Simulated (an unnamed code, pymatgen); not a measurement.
# Indexing a powder pattern

The list is the powder pattern of one crystalline phase, taken with neutrons of λ = 1.225 Å. Its formula is AlTc.

Simulated with pymatgen: kinematic powder neutron diffraction, constant wavelength, bound coherent scattering lengths of natural elements, Lorentz factor 1/(sin² θ cos θ), nuclear scattering alone; no thermal factor. Listed are all lines between 5° and 80°.

```
2θ (°)   d (Å)      I
16.907  4.1664    8.6
28.792  2.4635   28.4
33.577  2.1206  100.0
34.197  2.0832   20.7
45.293  1.5907   24.8
51.015  1.4223   30.7
52.339  1.3888    1.0
54.134  1.3461    6.0
59.637  1.2318    7.9
60.833  1.2098   36.1
62.467  1.1812   34.7
62.857  1.1747   44.3
70.574  1.0603   12.5
72.036  1.0416    6.1
76.107  0.9937    3.7
79.351  0.9594   10.8
```

**Task.** Index the lines, give the cell and say what the absences tell of the space group.

A cell with hexagonal axes accounts for every line: 1/d² = 4(h² + hk + k²)/(3a²) + l²/c². Least squares over the listed lines gives 4/(3a²) = 0.164770 and 1/c² = 0.057607 Å⁻².

| 2θ (°) | 1/d² obs | hkl | 1/d² calc |
| --- | --- | --- | --- |
| 16.907 | 0.05761 | 001 | 0.05761 |
| 28.792 | 0.16477 | 100 | 0.16477 |
| 33.577 | 0.22238 | 101 | 0.22238 |
| 34.197 | 0.23042 | 002 | 0.23043 |
| 45.293 | 0.39519 | 102 | 0.39520 |
| 51.015 | 0.49430 | 110 | 0.49431 |
| 52.339 | 0.51847 | 003 | 0.51847 |
| 54.134 | 0.55191 | 111 | 0.55192 |
| 59.637 | 0.65909 | 200 | 0.65908 |
| 60.833 | 0.68324 | 103 | 0.68324 |
| 62.467 | 0.71669 | 201 | 0.71669 |
| 62.857 | 0.72475 | 112 | 0.72474 |
| 70.574 | 0.88951 | 202 | 0.88951 |
| 72.036 | 0.92172 | 004 | 0.92172 |
| 76.107 | 1.01277 | 113 | 1.01278 |
| 79.351 | 1.08649 | 104 | 1.08649 |

Cell: a = 2.8447 Å, c = 4.1664 Å; volume 29.2 Å³.

In the true structure no condition holds for general hkl: the lattice is primitive. The space group sets no further condition on zones or rows. Absences alone leave P3, P-3, P312, P321, P3m1, P31m, P-31m, P-3m1, P6, P-6, P6/m, P622, P6mm, P-6m2, P-62m and P6/mmm; intensities must choose among them.

In the model, 1 formula unit of AlTc fills the cell, 14.6 Å³ a site, density 7.11 g/cm³.

Structure used (AlTc, P-6m2 (no. 187)):

| site | atom | x | y | z |
| --- | --- | --- | --- | --- |
| 1a | Tc | 0 | 0 | 0 |
| 1d | Al | 1/3 | 2/3 | 1/2 |

A made-up structure: cell and coordinates come from a PBE relaxation of a made-up starting structure.

What the underlying runs cost (AlTc), all on 4 threads of Arm Neoverse V2, shared host:

| program | run | level | atoms | k-mesh | cutoff | wall time |
| --- | --- | --- | --- | --- | --- | --- |
| pymatgen | neutron powder pattern | – | – | – | – | 1 s |
| unnamed code | cell relaxation | PBE | 2 | 9×9×8 | 500 eV | 8.4 s |

[Logs are printed without paths, hosts, clocks, repeated set-up lines and the standing remarks that a program may print on its own settings, such as how far it seeks lower states.]

[A formula made up here can match a known compound.]
